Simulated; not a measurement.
# Li3As (model cell, started as anti-ReO3 type): from the cell to its phonons, part 2 of 3

Task: relax Li3As (model cell, started as anti-ReO3 type), then find its harmonic phonons.

DFT PBEsol, scalar-relativistic, plane waves, PAW; PAW set soft_1.

So far. Step 4 (Tight relaxation, k-mesh 6×6×6): The forces vanish by symmetry and the pressure is -0.004 GPa, within the tolerances set. The cell now holds 28.99 Å³/atom. The relaxed cell has a = 4.876 Å (conventional setting).

The structure was built from a prototype and need not be the compound's stable phase.

## (5) A first phonon run

The phonons are first tried on the mesh that the gap suggested.

Input file input.yaml:

```yaml
crystal:
  lattice:
    - [4.8761888515, 0.0, 0.0]
    - [0.0, 4.8761888515, 0.0]
    - [0.0, 0.0, 4.8761888515]
  atoms:
    - { symbol: As, position: [0.0, 0.0, 0.0] }
    - { symbol: Li, position: [0.5, 0.0, 0.0] }
    - { symbol: Li, position: [0.0, 0.5, 0.0] }
    - { symbol: Li, position: [0.0, 0.0, 0.5] }
kpoints:
  mp_grid: { grid: [6, 6, 6] }
hamiltonian:
  xc: pbesol
  pseudopotentials: { kind: paw, paw: { folder: soft_1 }, xc_functional: pbe }
scf:
  occupations: { method: fixed }
output:
  eigenvalues: true
phonons:
  method: dfpt
  dielectric: true
  rigid_motions: translations
  raman: true
```

Launch:

```
$ dft run input.yaml --threads 4 --pin off --max-ram 10240MiB --backend cpu --events-out ev --progress --plain --runs-dir out
```

Numbers of over 12 decimals in the logs are rounded to 6 here.

The log of the run:

```text
[...]
Crystal: 4 atoms, lattice volume = 115.942 Å³
Basis set: ecut = 420 eV, 2301 PW (Γ), exchange–correlation on 72×72×72 points (8 copies of the dense FFT grid, shifted against one another)
Bands: 16, of which v1, the nominal top of the filled ones, is band 12 counted from 1 (11 counted from 0)
Symmetry: 48 space group operations
k-points: 80 of 216 (irreducible under 2 space group operations, time reversal used)
[...]
optical modes at Γ + LO–TO along q̂ = [0.0000, 0.0000, 1.0000]:
      ω (cm⁻¹)  modes    IR ((D/Å)²/amu)  static Raman (Å⁴/amu)  depolarisation
[...]
159.69      2             1.4133                 0.0000               —
        168.31      1             0.5535                 0.0000               —
        498.87      2            12.5942                 0.0000               —
        526.97      1             6.4503                 0.0000               —
[key lines of the parts left out:]
SCF converged after 10 iterations
Free energy (F): -5423.818952 eV
Fermi energy:    -0.125156 eV
```

Wall time 58 s (4 threads of Intel Xeon Platinum 8488C (Sapphire Rapids), shared host); peak memory 1.2 GiB.

This step gave:

```yaml
sum_rule_residual_before_enforcement: 4.48e-5 eV/Å²
miss_of_the_charge_sum_rule: 5.49e-5 e
estimated_error_of_the_dielectric_tensor: 0.009987
estimated_error_of_the_born_charges: 0.01586 e
point_group: m-3m
highest_optical_mode_at_the_zone_centre_no_lo_to_term: 498.9 cm⁻¹
lowest_optical_zone_centre_mode: 140.3 cm⁻¹
mean_high_frequency_dielectric_constant: 4.069
largest_born_charge_third_of_the_trace: -1.809 e
mean_static_dielectric_constant: 5.044
top_of_the_zone_centre_spectrum_with_the_field: 527.0 cm⁻¹
```

The highest optical mode at Γ without the field comes at 498.9 cm⁻¹, but the log warns of the mesh: “the force constants stand on the 6×6×6 k-mesh, whose period is 13.70 times the interband length at k = (0.0000, 0.0000, 0.0000), direct gap 1.924 eV, under 14: take them and everything formed from them as unconverged”.

## (6) Tight relaxation, k-mesh 8×8×8

The k mesh is raised to 8×8×8 since a zone-centre run on the first mesh warned that it was too coarse for the force constants, and the cell is relaxed again on it.

input.yaml, the sections that differ from step 5:

```yaml
kpoints:
  mp_grid: { grid: [8, 8, 8] }
output:
  forces: true
  stress: true
  eigenvalues: true
relax:
  adjacent_minimum: "off"
  f_tol: 0.001
  max_steps: 60
  cell: { stress_tol: 0.01 }
# crystal, hamiltonian, scf: as in step 5
# phonons: removed
```

The log of the run:

```text
[...]
Crystal: 4 atoms, lattice volume = 115.942 Å³
Basis set: ecut = 420 eV, 2301 PW (Γ), exchange–correlation on 72×72×72 points (8 copies of the dense FFT grid, shifted against one another)
Bands: 16, of which v1, the nominal top of the filled ones, is band 12 counted from 1 (11 counted from 0)
Symmetry: 48 space group operations
[...]
k-points: 35 of 512
[...]
--- Relaxed structure (1 steps of the walk, 1 accepted, 1 SCFs on fresh bases) ---
[...]
cell:  # Å, volume = 115.9422 Å³
    - [4.8761888515, 0.0, 0.0]
    - [0.0, 4.8761888515, 0.0]
    - [0.0, 0.0, 4.8761888515]
  atoms:
    - { symbol: As, position: [0.0, 0.0, 0.0] }
    - { symbol: Li, position: [0.5, 0.0, 0.0] }
    - { symbol: Li, position: [0.0, 0.5, 0.0] }
    - { symbol: Li, position: [0.0, 0.0, 0.5] }
[key lines of the parts left out:]
SCF converged after 7 iterations
Free energy (F): -5423.819014 eV
Fermi energy:    -0.125333 eV
P = ⅓ Tr σ = -0.0043 GPa (-0.043 kbar)
```

Run time: 2.6 s. Hardware: 4 threads; peak memory 0.56 GiB.

Little changed from the start: no atom moved by 0.005 Å and no cell edge by 0.1 %.

This step gave:

```yaml
pressure: -0.004349 GPa
```

The forces vanish by symmetry and the pressure is -0.004 GPa, within the tolerances set. The cell now holds 28.99 Å³/atom.

## (7) Modes at Γ

The zone centre comes first: it holds the modes that light can see, as far as symmetry allows. The response to a homogeneous field gives the Born charges and the dielectric tensor, and its change with displacement the Raman tensors.

Edit input.yaml of step 6 so:

```diff
@@ -18,9 +18,7 @@
 output:
-  forces: true
-  stress: true
   eigenvalues: true
-relax:
-  adjacent_minimum: "off"
-  f_tol: 0.001
-  max_steps: 60
-  cell: { stress_tol: 0.01 }
+phonons:
+  method: dfpt
+  dielectric: true
+  rigid_motions: translations
+  raman: true
```

The log of the run:

```text
[...]
Crystal: 4 atoms, lattice volume = 115.942 Å³
Basis set: ecut = 420 eV, 2301 PW (Γ), exchange–correlation on 72×72×72 points (8 copies of the dense FFT grid, shifted against one another)
Bands: 16, of which v1, the nominal top of the filled ones, is band 12 counted from 1 (11 counted from 0)
Symmetry: 48 space group operations
k-points: 170 of 512 (irreducible under 2 space group operations, time reversal used)
[...]
SCF iter   1: F=—  HF=-5424.491804 eV  |F-HF|=—  |Δ(HF+E_count)|=         —  Δρ=2.75e-2  dr2=2.18e0  ethr=3.10e-3  ⟨swp⟩=4.0  Hψ=11353  notcnv=0  defer=165
[...]
SCF iter  10: F=-5423.819014 eV  HF=-5423.819014 eV  |F-HF|=7.91e-11  |Δ(HF+E_count)|=   7.55e-9  Δρ=1.38e-7  dr2=3.19e-11  ethr=1.00e-12  ⟨swp⟩=6.6  Hψ=16906  notcnv=0
SCF 1 converged in 10 iterations: F = -5423.819014 eV  dr2 = 3.19e-11
[...]
Bands: 13, of which v1, the nominal top of the filled ones, is band 12 counted from 1 (11 counted from 0)
k-points: 20
[...]
Eigensolver: Dense (20 Hₖ)
SCF iter   1: F=—  HF=-5423.816922 eV  |F-HF|=—  |Δ(HF+E_count)|=         —  Δρ=3.93e-5  dr2=6.56e-7  ethr=1.00e-1
[...]
SCF iter   6: F=-5423.816922 eV  HF=-5423.816922 eV  |F-HF|=2.09e-11  |Δ(HF+E_count)|=  1.60e-10  Δρ=5.74e-8  dr2=1.32e-11  ethr=1.00e-12
SCF 1 converged in 6 iterations: F = -5423.816922 eV  dr2 = 1.32e-11
[...]
SCF converged after 10 iterations
Free energy (F): -5423.819014 eV
[...]
Internal energy: -5423.819014 eV  (E = F + TS)
E sigma→0 (E₀):  -5423.819014 eV
Fermi energy:    -0.125329 eV
[...]
--- Band table (eV; the first three rows and the last of 170) ---
  k-point 0: bands = [... 8 lower, -8.4724, -0.5699, -0.5699, -0.5699, 1.3544, 5.3971, 5.3971, 7.0848]
  k-point 1: bands = [... 8 lower, -8.4727, -0.7329, -0.5387, -0.5387, 1.6292, 5.2769, 5.4435, 6.7311]
  k-point 2: bands = [... 8 lower, -8.4735, -1.0262, -0.4599, -0.4599, 2.2307, 4.9478, 5.5753, 5.9929]
  k-point 169: bands = [... 8 lower, -8.5123, -0.3277, -0.3277, -0.3277, 2.5354, 2.5354, 2.5354, 4.9763]
[...]
ASR residual: 4.471e-5 → 0.000e0 eV/Å²; symmetrization residual: 6.457e-7 eV/Å²
  ASR residual per site (eV/Å²): 3.29e-6 4.47e-5 4.47e-5 4.47e-5
[...]
ε∞ (high-frequency dielectric tensor):
        4.069118    -0.000000     0.000000
       -0.000000     4.069118     0.000000
        0.000000     0.000000     4.069118
  ε⁰ (static dielectric tensor: ions relaxed, cell fixed):
        5.044367     0.000000     0.000000
        0.000000     5.044367    -0.000000
        0.000000    -0.000000     5.044367
  ε⁰ − ε∞ (ionic part):
        0.975249     0.000000     0.000000
        0.000000     0.975249    -0.000000
        0.000000    -0.000000     0.975249
[...]
Born effective charges Z* (e; rows j = field, columns β = displacement):
    site 0:
        -1.80888   -0.00000    0.00000
         0.00000   -1.80888    0.00000
         0.00000   -0.00000   -1.80888
    site 1:
         1.29243    0.00000    0.00000
        -0.00000    0.25823   -0.00000
         0.00000    0.00000    0.25823
    site 2:
         0.25823    0.00000   -0.00000
        -0.00000    1.29243    0.00000
         0.00000    0.00000    0.25823
    site 3:
         0.25823   -0.00000    0.00000
         0.00000    0.25823    0.00000
         0.00000    0.00000    1.29243
  Z* charge neutrality: 2.258e-4 e pre-enforcement
[...]
optical modes at Γ without the LO–TO term, one row a degenerate level:
      ω (cm⁻¹)  modes    IR ((D/Å)²/amu)  static Raman (Å⁴/amu)  depolarisation
        140.30      3             0.0000                 0.0000               —
        159.67      3             2.1195                 0.0000               —
        498.87      3            18.8917                 0.0000               —
  optical modes at Γ + LO–TO along q̂ = [1.0000, 0.0000, 0.0000]:
      ω (cm⁻¹)  modes    IR ((D/Å)²/amu)  static Raman (Å⁴/amu)  depolarisation
        140.30      3             0.0000                 0.0000               —
        159.67      2             1.4130                 0.0000               —
        168.29      1             0.5534                 0.0000               —
        498.87      2            12.5945                 0.0000               —
        526.98      1             6.4504                 0.0000               —
  optical modes at Γ + LO–TO along q̂ = [0.0000, 1.0000, 0.0000]:
      ω (cm⁻¹)  modes    IR ((D/Å)²/amu)  static Raman (Å⁴/amu)  depolarisation
        140.30      3             0.0000                 0.0000               —
        159.67      2             1.4130                 0.0000               —
        168.29      1             0.5534                 0.0000               —
        498.87      2            12.5945                 0.0000               —
        526.98      1             6.4504                 0.0000               —
  optical modes at Γ + LO–TO along q̂ = [0.0000, 0.0000, 1.0000]:
      ω (cm⁻¹)  modes    IR ((D/Å)²/amu)  static Raman (Å⁴/amu)  depolarisation
        140.30      3             0.0000                 0.0000               —
        159.67      2             1.4130                 0.0000               —
        168.29      1             0.5534                 0.0000               —
        498.87      2            12.5945                 0.0000               —
        526.98      1             6.4504                 0.0000               —
```

It took 70 s on 4 threads; peak memory 1.7 GiB.

Reading the cycles: dr2 is the Hartree energy of the density residual (eV), the measure of convergence; HF is the Harris–Foulkes estimate of the energy, which meets the free energy F at convergence.

Numbers from this step:

- sum-rule residual before enforcement: 4.47e-5 eV/Å²
- miss of the charge sum rule: 2.26e-4 e
- estimated error of the dielectric tensor: 0.009851
- estimated error of the Born charges: 0.01593 e

Without the LO-TO term. Patterns of degenerate modes are one choice out of their space. The modes at Γ (shares of kinetic energy by element, %):

```
mode  frequency (cm⁻¹)  symmetry  As %  Li %
   1               0.0  acoustic    78    22
   2               0.0  acoustic    78    22
   3               0.0  acoustic    78    22
   4             140.3       T2u     0   100
   5             140.3       T2u     0   100
   6             140.3       T2u     0   100
   7             159.7       T1u    14    86
   8             159.7       T1u    14    86
   9             159.7       T1u    14    86
  10             498.9       T1u     7    93
  11             498.9       T1u     7    93
  12             498.9       T1u     7    93
```

Displacements in mode 6 (140.3 cm⁻¹), the largest set to 1:
```
As1  0.00  0.00  0.00
Li2  0.00 -0.03 -1.00
Li3 -0.42  0.00  1.00
Li4  0.42  0.03  0.00
```

Displacements in mode 11 (498.9 cm⁻¹), the largest set to 1:
```
As1 -0.09  0.00  0.00
Li2  1.00  0.00  0.00
Li3 -0.03  0.00  0.00
Li4 -0.03  0.00  0.00
```

Optical modes at the zone centre, without and with the macroscopic field of the longitudinal modes; each column is sorted by frequency, so a row need not hold one and the same mode. Modes with and without the field, by row:

```
rank among optical modes  no field (cm⁻¹)  q along (1, 0, 0) (cm⁻¹)
                       1            140.3                     140.3
                       2            140.3                     140.3
                       3            140.3                     140.3
                       4            159.7                     159.7
                       5            159.7                     159.7
                       6            159.7                     168.3
                       7            498.9                     498.9
                       8            498.9                     498.9
                       9            498.9                       527
```

Born charge (rows field, columns displacement) (e), principal values of the symmetric part by kind of site:

```
atom  atoms with these values    low  middle   high   mean
 As1                        1  -1.81   -1.81  -1.81  -1.81
 Li2                        3   0.26    0.26   1.29   0.60
```

In full for As1:

```
-1.81  0.00  0.00
 0.00 -1.81  0.00
 0.00  0.00 -1.81
```

High-frequency dielectric tensor:

```
4.07 0.00 0.00
0.00 4.07 0.00
0.00 0.00 4.07
```

Static dielectric tensor (ions relaxed, fixed cell):

```
5.04 0.00 0.00
0.00 5.04 0.00
0.00 0.00 5.04
```

Transverse modes. Lines of the infrared spectrum (strongest = 100):

```
position (cm⁻¹)  label  relative intensity
            140    T2u                 0.0
            160    T1u                  11
            499    T1u                 100
```

Before it was imposed, the acoustic sum rule was missed by 4.5e-5 eV/Å² and the charge sum rule by 2.3e-4 e. Small misses are needed for a sound result but don't prove that mesh and cutoff are converged. Against the first mesh the highest mode moved by +0.0 cm⁻¹. The lowest optical mode is real, 140 cm⁻¹.

(Part 2 of 3 ends here.)

[Logs are printed without paths, hosts, clocks, repeated set-up lines and the standing remarks that a program may print on its own settings, such as how far it seeks lower states.]

[Hosts, paths, dates, database ids (printed as entryN), source tags and the programs' standing remarks are cut or masked in the printed files.]
